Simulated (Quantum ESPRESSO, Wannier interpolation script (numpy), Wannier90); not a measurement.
# 2H PtSe2 monolayer: spin Hall conductivity from Wannier functions, part 2 of 3

Wanted: a Wannier model of 2H PtSe2 monolayer with spin–orbit coupling and its spin Hall conductivity.

Quantum ESPRESSO and Wannier90; PBE, plane waves, spinors with spin–orbit coupling; Wannier interpolation.

So far. Step 3 (Relaxation): Over 10 geometries the lattice constant goes from 3.432 to 3.545 Å and the thickness between the outer atoms from 3.20 to 3.05 Å; the total force ends at 0.001 eV/Å. Step 4 (The state with spin–orbit coupling): The run, held to time reversal, converged; its Fermi energy lies at 1.65 eV on this program's zero.

**8. Wannier90**

Level of this step: PBE plane-wave DFT on spinors with spin-orbit coupling, PseudoDojo norm-conserving fully relativistic potentials; Wannier functions (Wannier90).

The subspace is chosen for smoothness across the zone with the frozen states kept; with no localisation steps the functions are the projections of the trial orbitals on that subspace.

File w.win:

```
num_wann = 28
num_bands = 94
exclude_bands = 1-28
dis_win_max = 21.16
dis_froz_max = 4.38
dis_num_iter = 40
dis_conv_tol = 1e-7
dis_mix_ratio = 0.8
num_iter = 0
conv_tol = 1e-6
conv_window = 4
num_print_cycles = 50
guiding_centres = true
spinors = true
spn_formatted = true
write_u_matrices = true
begin projections
f=-0.000000,-0.000000,0.500000:s;d
f=0.333333,0.666667,0.593425:s;p
f=0.333333,0.666667,0.406575:s;p
end projections
begin unit_cell_cart
ang
 3.54544095 0.00000000 0.00000000
 -1.77272047 3.07044193 0.00000000
 0.00000000 0.00000000 16.32000000
end unit_cell_cart
begin atoms_frac
Pt -0.00000000 -0.00000000 0.50000000
Se 0.33333333 0.66666667 0.59342497
Se 0.33333333 0.66666667 0.40657503
end atoms_frac
mp_grid = 5 5 1
begin kpoints
 0.0000000000 0.0000000000 0.0000000000
 0.0000000000 0.2000000000 0.0000000000
 0.0000000000 0.4000000000 0.0000000000
 ... (the rest of the uniform mesh)
end kpoints
```

Command:

```console
$ OMP_NUM_THREADS=1 mpirun -n 4 wannier90.x w > wannier90.out
```

The log of the run:

```text
[excerpt: banners, tables of k-points and intermediate centres left out]
                                    SYSTEM
                                    ------
                              Lattice Vectors (Ang)
                    a_1     3.545441   0.000000   0.000000
                    a_2    -1.772720   3.070442   0.000000
                    a_3     0.000000   0.000000  16.320000
                   Unit Cell Volume:     177.66067  (Ang^3)
                        Reciprocal-Space Vectors (Ang^-1)
                    b_1     1.772187   1.023173  -0.000000
                    b_2     0.000000   2.046346   0.000000
                    b_3     0.000000  -0.000000   0.384999
 *----------------------------------------------------------------------------*
 |   Site       Fractional Coordinate          Cartesian Coordinate (Ang)     |
 +----------------------------------------------------------------------------+
 | pt   1   0.00000   0.00000   0.50000   |    0.00000   0.00000   8.16000    |
 | se   1   0.33333   0.66667   0.59342   |   -0.00000   2.04696   9.68470    |
 | se   2   0.33333   0.66667   0.40658   |   -0.00000   2.04696   6.63530    |
 *----------------------------------------------------------------------------*
                                ------------
[... cut ...]
  WF centre and spread   10  (  0.000000, -0.045602,  8.160000 )     1.04233725
  WF centre and spread   11  (  0.000000,  0.045613,  8.160000 )     1.04233799
  WF centre and spread   12  (  0.000000,  0.045613,  8.160000 )     1.04233799
  WF centre and spread   13  ( -0.000016,  2.046971,  9.668955 )     1.13005447
  WF centre and spread   14  ( -0.000016,  2.046971,  9.668955 )     1.13005447
  WF centre and spread   15  ( -0.000001,  2.046962,  9.714171 )     1.94174098
  WF centre and spread   16  ( -0.000001,  2.046962,  9.714171 )     1.94174098
  WF centre and spread   17  (  0.000016,  2.056840,  9.636931 )     1.90926881
  WF centre and spread   18  (  0.000016,  2.056840,  9.636931 )     1.90926881
  WF centre and spread   19  ( -0.000000,  2.036716,  9.636932 )     1.90927899
  WF centre and spread   20  ( -0.000000,  2.036716,  9.636932 )     1.90927899
  WF centre and spread   21  ( -0.000016,  2.046971,  6.651045 )     1.13005447
  WF centre and spread   22  ( -0.000016,  2.046971,  6.651045 )     1.13005447
  WF centre and spread   23  ( -0.000001,  2.046962,  6.605829 )     1.94174098
  WF centre and spread   24  ( -0.000001,  2.046962,  6.605829 )     1.94174098
  WF centre and spread   25  (  0.000016,  2.056840,  6.683069 )     1.90926881
  WF centre and spread   26  (  0.000016,  2.056840,  6.683069 )     1.90926881
  WF centre and spread   27  ( -0.000000,  2.036716,  6.683068 )     1.90927899
  WF centre and spread   28  ( -0.000000,  2.036716,  6.683068 )     1.90927899
  Sum of centres and spreads ( -0.000027, 32.750076,228.480000 )    41.76222697
         Spreads (Ang^2)       Omega I      =    31.490657278
        ================       Omega D      =     0.028953072
                               Omega OD     =    10.242616622
    Final Spread (Ang^2)       Omega Total  =    41.762226972
 Writing checkpoint file w.chk... done
 *---------------------------------------------------------------------------*
 |                               PLOTTING                                    |
 *---------------------------------------------------------------------------*
 *===========================================================================*
 *===========================================================================*
 All done: wannier90 exiting
```

Wannier90's subspace iteration was stopped at its cap, which is common practice; the check of the interpolation is the first test of the model.

This step gave:

| Property | Result |
| --- | --- |
| gauge-invariant spread | 31.49 Å² |
| diagonal spread | 0.02895 Å² |
| off-diagonal spread | 10.24 Å² |
| total spread | 41.76 Å² |

**9. Check of the interpolation**

Before any sum the model is held against the path.

File w.win:

```
(the same file with)
geninterp = true
```

Command:

```console
$ OMP_NUM_THREADS=1 postw90.x w > geninterp.out
```

The log of the run:

```text
[excerpt: banners, tables of k-points and intermediate centres left out]
                                    SYSTEM
                                    ------
                              Lattice Vectors (Ang)
                    a_1     3.545441   0.000000   0.000000
                    a_2    -1.772720   3.070442   0.000000
                    a_3     0.000000   0.000000  16.320000
                   Unit Cell Volume:     177.66067  (Ang^3)
                        Reciprocal-Space Vectors (Ang^-1)
                    b_1     1.772187   1.023173  -0.000000
                    b_2     0.000000   2.046346   0.000000
                    b_3     0.000000  -0.000000   0.384999
 *----------------------------------------------------------------------------*
 |   Site       Fractional Coordinate          Cartesian Coordinate (Ang)     |
 +----------------------------------------------------------------------------+
 | pt   1   0.00000   0.00000   0.50000   |    0.00000   0.00000   8.16000    |
 | se   1   0.33333   0.66667   0.59342   |   -0.00000   2.04696   9.68470    |
 | se   2   0.33333   0.66667   0.40658   |   -0.00000   2.04696   6.63530    |
 *----------------------------------------------------------------------------*
 *-------------------------------- POSTW90 -----------------------------------*
 |  Number of Wannier Functions               :                28             |
 |  Number of electrons per state             :                 1             |
 |  Scissor shift applied to conduction bands :             0.000             |
 |  Number of valence bands                   :       not defined             |
 |  Fermi energy (eV)                         :             0.000             |
 |  Output verbosity (1=low, 5=high)          :                 1             |
[... cut ...]
 *----------------------------------------------------------------------------*
 *----------------------------------------------------------------------------*
 *------------------------Generic Band Interpolation--------------------------*
 |  Compute Properties at given k-points      :                 T             |
 |  Calculate band gradients                  :                 F             |
 |  Write data into a single file             :                 T             |
 *----------------------------------------------------------------------------*
 *---------------------------------- K-MESH ----------------------------------*
 +----------------------------------------------------------------------------+
 |                    Distance to Nearest-Neighbour Shells                    |
 |                    ------------------------------------                    |
 |          Shell             Distance (Ang^-1)          Multiplicity         |
 |          -----             -----------------          ------------         |
 +----------------------------------------------------------------------------+
 | The b-vectors are chosen automatically                                     |
 | The following shells are used:                       1,  2                 |
 +----------------------------------------------------------------------------+
 |                        Shell   # Nearest-Neighbours                        |
 |                        -----   --------------------                        |
 |                          1               2                                 |
 |                          2               6                                 |
 +----------------------------------------------------------------------------+
 | Completeness relation is fully satisfied [Eq. (B1), PRB 56, 12847 (1997)]  |
 +----------------------------------------------------------------------------+
 |                  b_k Vectors (Ang^-1) and Weights (Ang^2)                  |
 |                  ----------------------------------------                  |
 |            No.         b_k(x)      b_k(y)      b_k(z)        w_b           |
 |            ---        --------------------------------     --------        |
 +----------------------------------------------------------------------------+
 |                           b_k Directions (Ang^-1)                          |
 |                           -----------------------                          |
 |            No.           x           y           z                         |
 |            ---        --------------------------------                     |
 +----------------------------------------------------------------------------+
 Reading restart information from file w.chk :
 written on   at 00:10:55 ... done
 *---------------------------------------------------------------------------*
 |                      Generic Band Interpolation routines                  |
 *---------------------------------------------------------------------------*
 |                                All done.                                  |
 *---------------------------------------------------------------------------*
 *===========================================================================*
 *===========================================================================*
 All done: postw90 exiting
```

Wannier model against the run's bands. Electronic bands along the path, in eV, zero at the Fermi level; # counts the bands kept:

```
  point    #13    #14    #15    #16    #17    #18   #19   #20
      Γ   0.44   0.44   0.72   0.72   0.86   0.86  0.99  0.99
halfway  -0.83  -0.83  -0.28  -0.28  -0.05  -0.05  1.09  1.09
      M  -1.97  -1.97  -1.44  -1.44   0.96   0.96  1.33  1.33
halfway  -2.59  -2.29  -1.29  -0.70   0.60   0.60  1.14  1.16
      K  -2.76  -2.69  -1.14  -0.41   0.16   0.37  1.05  1.26
halfway  -1.11  -1.06  -0.76  -0.56  -0.32  -0.11  1.05  1.21
      Γ   0.44   0.44   0.72   0.72   0.86   0.86  0.99  0.99
```

The same for DFT:

```
point    #13    #14    #15    #16   #17   #18   #19   #20
    Γ   0.44   0.44   0.72   0.72  0.86  0.86  0.99  0.99
    M  -1.99  -1.99  -1.47  -1.47  0.98  0.98  1.36  1.36
    K  -2.75  -2.68  -1.08  -0.34  0.20  0.41  1.04  1.25
    Γ   0.44   0.44   0.72   0.72  0.86  0.86  0.99  0.99
```

Numbers from this step:

```
miss along the path near the Fermi energy, r.m.s.  : 0.0203 eV
miss along the path near the Fermi energy, largest : 0.0671 eV
```

(Continued in part 3 of 3.)

[Logs and program files are shortened in this print: banners, set-up blocks, solver, clock and traceback lines can be left out without a mark of their own.]

[Logs are printed without paths, hosts, clocks, repeated set-up lines and the standing remarks that a program may print on its own settings, such as how far it seeks lower states.]

[Hosts, paths, dates, database ids (printed as entryN), source tags and the programs' standing remarks are cut or masked in the printed files.]

[Where a cell is said to come from a database of computed structures, the database is the Materials Project.]

[Lattice constants of own cells that a recipe calls measured were typed without a cited source.]

[This study's Quantum ESPRESSO runs used version 7.5.]
